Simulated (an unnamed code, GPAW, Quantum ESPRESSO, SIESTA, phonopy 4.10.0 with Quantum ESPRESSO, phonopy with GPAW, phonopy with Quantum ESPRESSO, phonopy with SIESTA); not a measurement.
# RbSbTe3 (Pm-3m): zone-centre modes from displaced atoms

Wanted: relaxed cell and Γ modes of RbSbTe3 (Pm-3m), from more than one program.

Main program and level: Quantum ESPRESSO 7.5; DFT PBE, plane waves, GBRV ultrasoft pseudopotentials (first level).

The structure was built from a prototype and need not be the compound's stable phase.

## 1. Starting point

The structure is cubic, space group Pm-3m (No. 221). The conventional cell has a = 5.762 Å, b = 5.762 Å, c = 5.762 Å, α = 90.00°, β = 90.00°, γ = 90.00°. Nearest to Rb lie 12 Te at 4.07 Å. Sb has 6 Te at 2.88 Å nearest. Nearest to Te lie 2 Sb at 2.88 Å and 4 Rb at 4.07 Å. Farther neighbours and most contacts between anions are not listed.

## 2. A probe with smearing

A cheap run with smearing and empty bands tells whether the crystal has a gap, which sets the smearing width and the k meshes later on.

This step: DFT PBE, scalar-relativistic, plane waves, PAW; PAW set soft_1 (unnamed code).

Input file input.yaml:

```yaml
crystal:
  lattice:
    - [5.7618, 0.0, 0.0]
    - [0.0, 5.7618, 0.0]
    - [0.0, 0.0, 5.7618]
  atoms:
    - { symbol: Rb, position: [0.0, 0.0, 0.0] }
    - { symbol: Sb, position: [0.5, 0.5, 0.5] }
    - { symbol: Te, position: [0.5, 0.5, 0.0] }
    - { symbol: Te, position: [0.5, 0.0, 0.5] }
    - { symbol: Te, position: [0.0, 0.5, 0.5] }
kpoints:
  mp_grid: { grid: [4, 4, 4] }
hamiltonian:
  xc: pbe
  pseudopotentials: { kind: paw, paw: { folder: soft_1 } }
scf:
  occupations: { method: gaussian, width: 0.1 }
output:
  forces: true
  stress: true
  eigenvalues: true
```

The run is started by

```
$ dft run input.yaml --threads 4 --pin off --max-ram 9216MiB --backend cpu --events-out ev --progress --plain --runs-dir out
```

Numbers of over 12 decimals in the logs are rounded to 6 here.

What it wrote:

```text
Engine: dft, aarch64-unknown-linux-gnu
Pseudopotentials: kind: paw
Pseudopotential: Rb, paw, valence charge 9, recommended cutoff 420 eV (normal), soft_1/Rb.paw
Pseudopotential: Sb, paw, valence charge 15, recommended cutoff 420 eV (normal), soft_1/Sb.paw
Pseudopotential: Te, paw, valence charge 16, recommended cutoff 420 eV (normal), soft_1/Te.paw
Functional definition: PBE
  parameter kappa = 0.804
  parameter beta = 0.066725
  exchange = pbe_x(kappa = kappa, mu = beta*pi^2/3)
  correlation = pbe_c(beta = beta)
Crystal: 5 atoms, lattice volume = 191.282 Å³
Basis set: ecut = 420 eV, 3743 PW (Γ), exchange–correlation on 80×80×80 points (8 copies of the dense FFT grid, shifted against one another)
Bands: 44, of which v1, the nominal top of the filled ones, is band 36 counted from 1 (35 counted from 0)
Symmetry: 48 space group operations
Space group: Pm-3m (ITA 221), of the structure as read, at distance tolerance 5.8e-5 Å
[...]
--- Forces (eV/Å), atoms counted from 1 ---
  atom   1  Rb    -0.00000000     0.00000000    -0.00000000
  atom   2  Sb     0.00000000    -0.00000000     0.00000000
  atom   3  Te     0.00000000    -0.00000000     0.00000000
  atom   4  Te     0.00000000    -0.00000000    -0.00000000
  atom   5  Te     0.00000000    -0.00000000    -0.00000000
  max |Σ_I F_I| component: 7.17e-29 eV/Å
--- Stress (GPa, compression-positive) ---
        2.033026       0.000000      -0.000000
        0.000000       2.033026       0.000000
        0.000000       0.000000       2.033026
  P = ⅓ Tr σ = 2.0330 GPa (20.330 kbar)
--- Band table (eV; the first three rows and the last of 10) ---
  k-point 0: bands = [... 32 lower, 5.7022, 5.7022, 5.8527, 5.8527, 5.8527, 9.5478, 10.2654, 10.2654, ... 4 higher]
  k-point 1: bands = [... 32 lower, 5.3869, 5.4780, 5.5723, 5.7577, 5.7577, 9.9829, 10.3711, 10.4796, ... 4 higher]
  k-point 2: bands = [... 32 lower, 5.0729, 5.2851, 5.7126, 5.7126, 6.2253, 7.1368, 10.8572, 11.1702, ... 4 higher]
  k-point 9: bands = [... 32 lower, 5.3977, 6.4200, 6.4200, 6.4200, 6.8862, 6.8862, 6.8862, 7.8957, ... 4 higher]
[key lines of the parts left out:]
SCF converged after 10 iterations
Free energy (F): -30692.573785 eV
Fermi energy:    6.240345 eV
```

Wall time 2.1 s (4 threads of Arm Neoverse V1, shared host); peak memory 0.52 GiB; 7.6 s of CPU time.

Worked out from the results:

| Property | Result |
| --- | --- |
| pressure | 2.033 GPa |
| volume per atom | 38.26 Å³ |
| gap on the k-mesh | 0 eV |

No gap opens on this mesh, so smearing is kept; the start stands at 2.0 GPa.

## 3. Relaxing the cell, Quantum ESPRESSO PBE

A level has its own equilibrium cell, which is sought here; levels that aren't relaxed below take the first one's cell. Plane waves with GBRV ultrasoft potentials: the basis doesn't move with the atoms and converges with the cutoff.

This step: DFT PBE, plane waves, GBRV ultrasoft pseudopotentials (Quantum ESPRESSO 7.5).

Input file relax.py:

```python
import os
import numpy as np
from ase.io import read, write
from ase.calculators.espresso import Espresso, EspressoProfile
from ase.constraints import FixSymmetry
from ase.optimize import BFGS
from ase.filters import FrechetCellFilter

def calculator(label):
    return Espresso(profile=EspressoProfile(command='mpirun -n 4 pw.x -nk 4', pseudo_dir=os.path.abspath('pseudo')), directory=label,
                    pseudopotentials={'Rb': 'Rb.upf', 'Sb': 'Sb.upf', 'Te': 'Te.upf'}, kpts=(6, 6, 6),
                    input_data=dict(ecutwfc=54.0, ecutrho=324.0, occupations='smearing', smearing='fd', degauss=0.00735, conv_thr=1e-10,
                                    mixing_beta=0.7, electron_maxstep=200, tprnfor=True, tstress=True, disk_io='none'))

atoms = read('POSCAR')
atoms.set_constraint(FixSymmetry(atoms, symprec=1e-3))
atoms.calc = calculator('relax')
opt = BFGS(FrechetCellFilter(atoms), trajectory='relax.traj')
if not opt.run(fmax=0.002, steps=80):
    raise RuntimeError('relaxation not converged')
print('cell', atoms.cell.cellpar().round(4), 'volume per atom', round(atoms.get_volume() / len(atoms), 4))
```

Input file POSCAR:

```
Rb Sb Te
 1.0000000000000000
     5.7618000000000000    0.0000000000000000    0.0000000000000000
     0.0000000000000000    5.7618000000000000    0.0000000000000000
     0.0000000000000000    0.0000000000000000    5.7618000000000000
 Rb  Sb  Te 
   1   1   3
Direct
  0.0000000000000000  0.0000000000000000  0.0000000000000000
  0.5000000000000000  0.5000000000000000  0.5000000000000000
  0.5000000000000000  0.5000000000000000  0.0000000000000000
  0.5000000000000000  0.0000000000000000  0.5000000000000000
  0.0000000000000000  0.5000000000000000  0.5000000000000000
```

The run is started by

```
$ python relax.py
```

What it wrote:

```text
[clock times left out]
Step          Energy          fmax
BFGS:    0    -4321.934241        0.525617
BFGS:    1    -4321.945710        0.490731
BFGS:    2    -4322.028192        0.040901
BFGS:    3    -4322.028863        0.003857
BFGS:    4    -4322.028875        0.000038
cell [ 5.9062  5.9062  5.9062 90.     90.     90.    ] volume per atom 41.2047
```

The steps of the relaxation:

| step | energy less that of the first step (eV) | volume (Å³) |
| --- | --- | --- |
| 1 | 0.0000 | 191.28 |
| 2 | -0.0115 | 192.15 |
| 3 | -0.0940 | 204.72 |
| 4 | -0.0946 | 205.90 |
| 5 | -0.0946 | 206.02 |

```
conventional cell, symmetrised  before  after  change
                         a (Å)   5.762  5.906  +2.5 %
                         b (Å)   5.762  5.906  +2.5 %
                         c (Å)   5.762  5.906  +2.5 %
              volume (Å³/atom)   38.26  41.20  +7.7 %
```

Final coordinates:

```cif
data_structure
_symmetry_space_group_name_H-M 'P 1'
_symmetry_Int_Tables_number 1
_cell_length_a 5.9062
_cell_length_b 5.9062
_cell_length_c 5.9062
_cell_angle_alpha 90.000
_cell_angle_beta 90.000
_cell_angle_gamma 90.000
_cell_volume 206.02
loop_
_atom_site_label
_atom_site_type_symbol
_atom_site_fract_x
_atom_site_fract_y
_atom_site_fract_z
_atom_site_occupancy
Rb1 Rb 0.00000 0.00000 0.00000 1
Sb2 Sb 0.50000 0.50000 0.50000 1
Te3 Te 0.50000 0.50000 0.00000 1
Te4 Te 0.50000 0.00000 0.50000 1
Te5 Te 0.00000 0.50000 0.50000 1
```

Numbers from this step:

- volume per atom: 41.20 Å³

The cutoff is raised for this step, since the stress converges more slowly than the forces and a low one would shrink the cell.

## 4. Forces on displaced atoms, Quantum ESPRESSO PBE (own cell)

At the zone centre all cells move alike, so single atoms of the unit cell are moved, by 0.01 Å along the few directions that symmetry leaves unlike.

Input file forces.py:

```python
import os
import numpy as np
from ase.io import read, write
from ase.calculators.espresso import Espresso, EspressoProfile
from glob import glob

def calculator(label):
    return Espresso(profile=EspressoProfile(command='mpirun -n 4 pw.x -nk 4', pseudo_dir=os.path.abspath('pseudo')), directory=label,
                    pseudopotentials={'Rb': 'Rb.upf', 'Sb': 'Sb.upf', 'Te': 'Te.upf'}, kpts=(6, 6, 6),
                    input_data=dict(ecutwfc=40.0, ecutrho=240.0, occupations='smearing', smearing='fd', degauss=0.00735, conv_thr=1e-10,
                                    mixing_beta=0.7, electron_maxstep=200, tprnfor=True, tstress=False, disk_io='none'))

forces = []
for name in sorted(glob('POSCAR-*')):
    atoms = read(name, format='vasp')
    atoms.calc = calculator(name.replace('POSCAR', 'disp'))
    forces.append(atoms.get_forces())
    print(name, 'energy', round(atoms.get_potential_energy(), 6), 'eV  largest force', round(float(abs(forces[-1]).max()), 5), 'eV/A', flush=True)
np.save('forces.npy', np.array(forces))
```

Input file POSCAR:

```
Rb Sb Te
 1.0000000000000000
     5.9061659999999998    0.0000000000000000    0.0000000000000000
     0.0000000000000000    5.9061659999999998    0.0000000000000000
     0.0000000000000000    0.0000000000000000    5.9061659999999998
 Rb  Sb  Te 
   1   1   3
Direct
  0.0000000000000000  0.0000000000000000  0.0000000000000000
  0.5000000000000000  0.5000000000000000  0.5000000000000000
  0.5000000000000000  0.5000000000000000  0.0000000000000000
  0.5000000000000000  0.0000000000000000  0.5000000000000000
  0.0000000000000000  0.5000000000000000  0.5000000000000000
```

Input file displace.py:

```python
import phonopy
from phonopy.interface.calculator import read_crystal_structure, write_supercells_with_displacements

cell, info = read_crystal_structure('POSCAR', interface_mode='vasp')
ph = phonopy.Phonopy(cell, supercell_matrix=[1, 1, 1], primitive_matrix='P')
ph.generate_displacements(distance=0.01)
write_supercells_with_displacements('vasp', ph.supercell, ph.supercells_with_displacements)
ph.save('phonopy_disp.yaml')
print(len(ph.supercells_with_displacements), 'displaced supercells of', len(ph.supercell), 'atoms')
```

The run is started by

```
$ python displace.py
$ python forces.py
```

What it wrote:

```text
POSCAR-001 energy -4322.016578 eV  largest force 0.00393 eV/A
POSCAR-002 energy -4322.016716 eV  largest force 0.02352 eV/A
POSCAR-003 energy -4322.016612 eV  largest force 0.00656 eV/A
```

The largest force components lie between 0.0039 and 0.024 eV/Å; forces this small want a tight SCF. The forces are taken at 40 Ry, well under the cutoff of the relaxation, so they carry a larger basis error.

## 5. From forces to phonons, Quantum ESPRESSO PBE (own cell)

Forces over shifts give the constants, symmetry fills in the rest, and the drift of the forces is removed so that the acoustic modes vanish at Γ.

Input file phonons.py:

```python
import numpy as np
import phonopy

ph = phonopy.load('phonopy_disp.yaml', produce_fc=False, is_nac=False)
f = np.load('forces.npy')
ph.forces = f - f.mean(axis=1, keepdims=True)
ph.produce_force_constants()
ph.symmetrize_force_constants()
ph.run_qpoints([[0, 0, 0]])
print('THz', np.round(ph.qpoints.frequencies[0], 3))
ph.set_irreps([0, 0, 0], degeneracy_tolerance=0.05)
ph.show_irreps()
```

The run is started by

```
$ python phonons.py
```

What it wrote:

```text
THz [-2.511 -2.511 -2.511 -0.897 -0.897 -0.897 -0.     0.     0.     0.346
  0.346  0.346  1.158  1.158  1.158]

-------------------------------
  Irreducible representations
-------------------------------
q-point: [0. 0. 0.]
Point group: m-3m
Point group at q-point: m-3m

Original rotation matrices:

     1         2         3         4         5         6
 --------  --------  --------  --------  --------  --------
  1  0  0  -1  0  0   0 -1  0   0  1  0  -1  0  0   1  0  0
  0  1  0   0 -1  0   1  0  0  -1  0  0   0 -1  0   0  1  0
  0  0  1   0  0 -1   0  0  1   0  0 -1   0  0  1   0  0 -1

     7         8         9        10        11        12
 --------  --------  --------  --------  --------  --------
  0  1  0   0 -1  0   1  0  0  -1  0  0   0 -1  0   0  1  0
 -1  0  0   1  0  0   0 -1  0   0  1  0  -1  0  0   1  0  0
  0  0  1   0  0 -1   0  0 -1   0  0  1   0  0 -1   0  0  1

    13        14        15        16        17        18
 --------  --------  --------  --------  --------  --------
 -1  0  0   1  0  0   0  1  0   0 -1  0   0  0  1   0  0 -1
  0  1  0   0 -1  0   1  0  0  -1  0  0   1  0  0  -1  0  0
  0  0 -1   0  0  1   0  0 -1   0  0  1   0  1  0   0 -1  0

    19        20        21        22        23        24
 --------  --------  --------  --------  --------  --------
  0  0  1   0  0 -1   0  0  1   0  0 -1   0  0  1   0  0 -1
  0 -1  0   0  1  0  -1  0  0   1  0  0   0  1  0   0 -1  0
  1  0  0  -1  0  0   0 -1  0   0  1  0  -1  0  0   1  0  0

    25        26        27        28        29        30
 --------  --------  --------  --------  --------  --------
  0  0 -1   0  0  1   0  0 -1   0  0  1   0  0 -1   0  0  1
  1  0  0  -1  0  0   0 -1  0   0  1  0  -1  0  0   1  0  0
  0 -1  0   0  1  0  -1  0  0   1  0  0   0  1  0   0 -1  0

    31        32        33        34        35        36
 --------  --------  --------  --------  --------  --------
  0  0 -1   0  0  1   0  1  0   0 -1  0   1  0  0  -1  0  0
[...]
37        38        39        40        41        42
 --------  --------  --------  --------  --------  --------
[...]
43        44        45        46        47        48
 --------  --------  --------  --------  --------  --------
[...]
Transformation matrix:

 1.000  0.000  0.000
 0.000  1.000  0.000
 0.000  0.000  1.000

Rotation matrices after transformation matrix:

     E         i        C4        S4       C4^2       sgh
 --------  --------  --------  --------  --------  --------
[...]
C4        S4       C4^2       sgh       C2        sgd
 --------  --------  --------  --------  --------  --------
[...]
C4^2       sgh       C2        sgd       C3        S6
 --------  --------  --------  --------  --------  --------
[...]
C2        sgd       C3        S6        C4        S4
 --------  --------  --------  --------  --------  --------
[...]
C3        S6        C2        sgd       C3        S6
 --------  --------  --------  --------  --------  --------
[...]
C4        S4        C3        S6        C4        S4
 --------  --------  --------  --------  --------  --------
[...]
0  1  0   0 -1  0   0  0  1   0  0 -1   0  0  1   0  0 -1
  1  0  0  -1  0  0   1  0  0  -1  0  0   0 -1  0   0  1  0

    C3        S6        C2        sgd       C3        S6
 --------  --------  --------  --------  --------  --------
  0 -1  0   0  1  0  -1  0  0   1  0  0   0 -1  0   0  1  0
  0  0  1   0  0 -1   0  0  1   0  0 -1   0  0 -1   0  0  1
 -1  0  0   1  0  0   0  1  0   0 -1  0   1  0  0  -1  0  0

    C2        sgd       C3        S6        C4        S4
 --------  --------  --------  --------  --------  --------
 -1  0  0   1  0  0   0  1  0   0 -1  0   1  0  0  -1  0  0
  0  0 -1   0  0  1   0  0 -1   0  0  1   0  0 -1   0  0  1
  0 -1  0   0  1  0  -1  0  0   1  0  0   0  1  0   0 -1  0

Character table:

  1 (  -2.511): T1u
    ( 3,   0.0) ( 3, 180.0) ( 1,   0.0) ( 1, 180.0) ( 1, 180.0) ( 1,   0.0)
    ( 1,   0.0) ( 1, 180.0) ( 1, 180.0) ( 1,   0.0) ( 1, 180.0) ( 1,   0.0)
    ( 1, 180.0) ( 1,   0.0) ( 1, 180.0) ( 1,   0.0) ( 0,   0.0) ( 0,   0.0)
    ( 1, 180.0) ( 1,   0.0) ( 0,   0.0) ( 0,   0.0) ( 1,   0.0) ( 1, 180.0)
    ( 0,   0.0) ( 0,   0.0) ( 1, 180.0) ( 1,   0.0) ( 0,   0.0) ( 0,   0.0)
    ( 1,   0.0) ( 1, 180.0) ( 0,   0.0) ( 0,   0.0) ( 1,   0.0) ( 1, 180.0)
    ( 0,   0.0) ( 0,   0.0) ( 1, 180.0) ( 1,   0.0) ( 0,   0.0) ( 0,   0.0)
    ( 1, 180.0) ( 1,   0.0) ( 0,   0.0) ( 0,   0.0) ( 1,   0.0) ( 1, 180.0)

  4 (  -0.897): T2u
    ( 3,   0.0) ( 3, 180.0) ( 1, 180.0) ( 1,   0.0) ( 1, 180.0) ( 1,   0.0)
    ( 1, 180.0) ( 1,   0.0) ( 1, 180.0) ( 1,   0.0) ( 1,   0.0) ( 1, 180.0)
    ( 1, 180.0) ( 1,   0.0) ( 1,   0.0) ( 1, 180.0) ( 0,   0.0) ( 0,   0.0)
    ( 1,   0.0) ( 1, 180.0) ( 0,   0.0) ( 0,   0.0) ( 1, 180.0) ( 1,   0.0)
    ( 0,   0.0) ( 0,   0.0) ( 1,   0.0) ( 1, 180.0) ( 0,   0.0) ( 0,   0.0)
    ( 1, 180.0) ( 1,   0.0) ( 0,   0.0) ( 0,   0.0) ( 1, 180.0) ( 1,   0.0)
    ( 0,   0.0) ( 0,   0.0) ( 1,   0.0) ( 1, 180.0) ( 0,   0.0) ( 0,   0.0)
    ( 1,   0.0) ( 1, 180.0) ( 0,   0.0) ( 0,   0.0) ( 1, 180.0) ( 1,   0.0)

  7 (  -0.000): T1u
[...]
10 (   0.346): T1u
[...]
13 (   1.158): T1u
    ( 3,   0.0) ( 3, 180.0) ( 1,   0.0) ( 1, 180.0) ( 1, 180.0) ( 1,   0.0)
    ( 1,   0.0) ( 1, 180.0) ( 1, 180.0) ( 1,   0.0) ( 1, 180.0) ( 1,   0.0)
    ( 1, 180.0) ( 1,   0.0) ( 1, 180.0) ( 1,   0.0) ( 0,   0.0) ( 0,   0.0)
    ( 1, 180.0) ( 1,   0.0) ( 0,   0.0) ( 0,   0.0) ( 1,   0.0) ( 1, 180.0)
    ( 0,   0.0) ( 0,   0.0) ( 1, 180.0) ( 1,   0.0) ( 0,   0.0) ( 0,   0.0)
    ( 1,   0.0) ( 1, 180.0) ( 0,   0.0) ( 0,   0.0) ( 1,   0.0) ( 1, 180.0)
    ( 0,   0.0) ( 0,   0.0) ( 1, 180.0) ( 1,   0.0) ( 0,   0.0) ( 0,   0.0)
    ( 1, 180.0) ( 1,   0.0) ( 0,   0.0) ( 0,   0.0) ( 1,   0.0) ( 1, 180.0)
```

Worked out from the results:

* highest optical zone-centre mode (no LO-TO term): 38.62 cm⁻¹
* lowest optical zone-centre mode: -83.75 cm⁻¹

No LO-TO term; unit eigenvectors of the mass-weighted matrix. Modes at Γ, with each element's share of the kinetic energy (negative means imaginary):

```csv
mode,frequency (cm⁻¹),symmetry,Rb %,Sb %,Te %
1,-83.8,T1u,0,76,24
2,-83.8,T1u,0,76,24
3,-83.8,T1u,0,76,24
4,-29.9,T2u,0,0,100
5,-29.9,T2u,0,0,100
6,-29.9,T2u,0,0,100
7,0.0,T1u,14,21,65
8,0.0,T1u,14,21,65
9,0.0,T1u,14,21,65
10,11.6,T1u,1,0,98
11,11.6,T1u,1,0,98
12,11.6,T1u,1,0,98
13,38.6,T1u,84,3,13
14,38.6,T1u,84,3,13
15,38.6,T1u,84,3,13
```

Displacements in mode 1 (-83.8 cm⁻¹), the largest set to 1:
```
Rb1  0.00 -0.01 -0.02
Sb2  0.00  0.38  1.00
Te3  0.00 -0.14 -0.22
Te4  0.00 -0.08 -0.36
Te5  0.00 -0.14 -0.36
```

Displacements in mode 15 (38.6 cm⁻¹), the largest set to 1:
```
Rb1  1.00  0.05  0.14
Sb2 -0.17 -0.01 -0.02
Te3 -0.22 -0.01 -0.01
Te4 -0.22  0.00 -0.03
Te5 -0.08 -0.01 -0.03
```

The lowest optical mode at Γ is imaginary, 84i cm⁻¹.

## 6. Relaxing the cell, GPAW PBE

A level has its own equilibrium cell, which is sought here; levels that aren't relaxed below take the first one's cell. Plane waves don't move with the atoms and converge with the cutoff; the PAW setups add fixed atomic parts.

This step: DFT PBE, scalar-relativistic, plane waves, GPAW PAW setups (GPAW 26.7.0).

Input file relax.py:

```python
import os
import numpy as np
from ase.io import read, write
from gpaw import GPAW, PW, FermiDirac
from ase.constraints import FixSymmetry
from ase.optimize import BFGS
from ase.filters import FrechetCellFilter

def calculator(label):
    return GPAW(mode=PW(650), xc='PBE', kpts={'size': (6, 6, 6), 'gamma': True}, occupations=FermiDirac(0.1),
                convergence={'forces': 1e-4, 'density': 1e-7}, maxiter=200, txt=label + '.txt')

atoms = read('POSCAR')
atoms.set_constraint(FixSymmetry(atoms, symprec=1e-3))
atoms.calc = calculator('relax')
opt = BFGS(FrechetCellFilter(atoms), trajectory='relax.traj')
if not opt.run(fmax=0.002, steps=80):
    raise RuntimeError('relaxation not converged')
print('cell', atoms.cell.cellpar().round(4), 'volume per atom', round(atoms.get_volume() / len(atoms), 4))
```

POSCAR is that of step 4.

The run is started by

```
$ mpirun -n 4 gpaw python relax.py
```

What it wrote:

```text
[clock times left out]
Step          Energy          fmax
BFGS:    0      -15.742189        0.064060
BFGS:    1      -15.742348        0.060673
BFGS:    2      -15.743673        0.000898
cell [ 5.8858  5.8858  5.8858 90.     90.     90.    ] volume per atom 40.779
cell [ 5.8858  5.8858  5.8858 90.     90.     90.    ] volume per atom 40.779
cell [ 5.8858  5.8858  5.8858 90.     90.     90.    ] volume per atom 40.779
cell [ 5.8858  5.8858  5.8858 90.     90.     90.    ] volume per atom 40.779
```

Relaxation path:

```
step  energy less that of the first step (eV)  volume (Å³)
   1                                   0.0000       206.02
   2                                  -0.0002       205.91
   3                                  -0.0015       203.90
```

```csv
"conventional cell, symmetrised",before,after,change
a (Å),5.906,5.886,-0.3 %
b (Å),5.906,5.886,-0.3 %
c (Å),5.906,5.886,-0.3 %
volume (Å³/atom),41.20,40.78,-1.0 %
```

The relaxed structure:

```
CELL_PARAMETERS angstrom
5.88576 0.00000 0.00000
0.00000 5.88576 0.00000
0.00000 0.00000 5.88576
ATOMIC_POSITIONS crystal
Rb 0.00000 0.00000 0.00000
Sb 0.50000 0.50000 0.50000
Te 0.50000 0.50000 0.00000
Te 0.50000 0.00000 0.50000
Te 0.00000 0.50000 0.50000
```

Worked out from the results:

```
volume per atom : 40.78 Å³
```

Its volume is 1.0 % below that of the first level. The cutoff is raised for this step, since the stress converges more slowly than the forces and a low one would shrink the cell.

[end of part 1 of 2]

[Host names and launcher messages were left out of these logs when they were recorded.]

[Logs are printed without paths, hosts, clocks, repeated set-up lines and the standing remarks that a program may print on its own settings, such as how far it seeks lower states.]

[Hosts, paths, dates, database ids (printed as entryN), source tags and the programs' standing remarks are cut or masked in the printed files.]
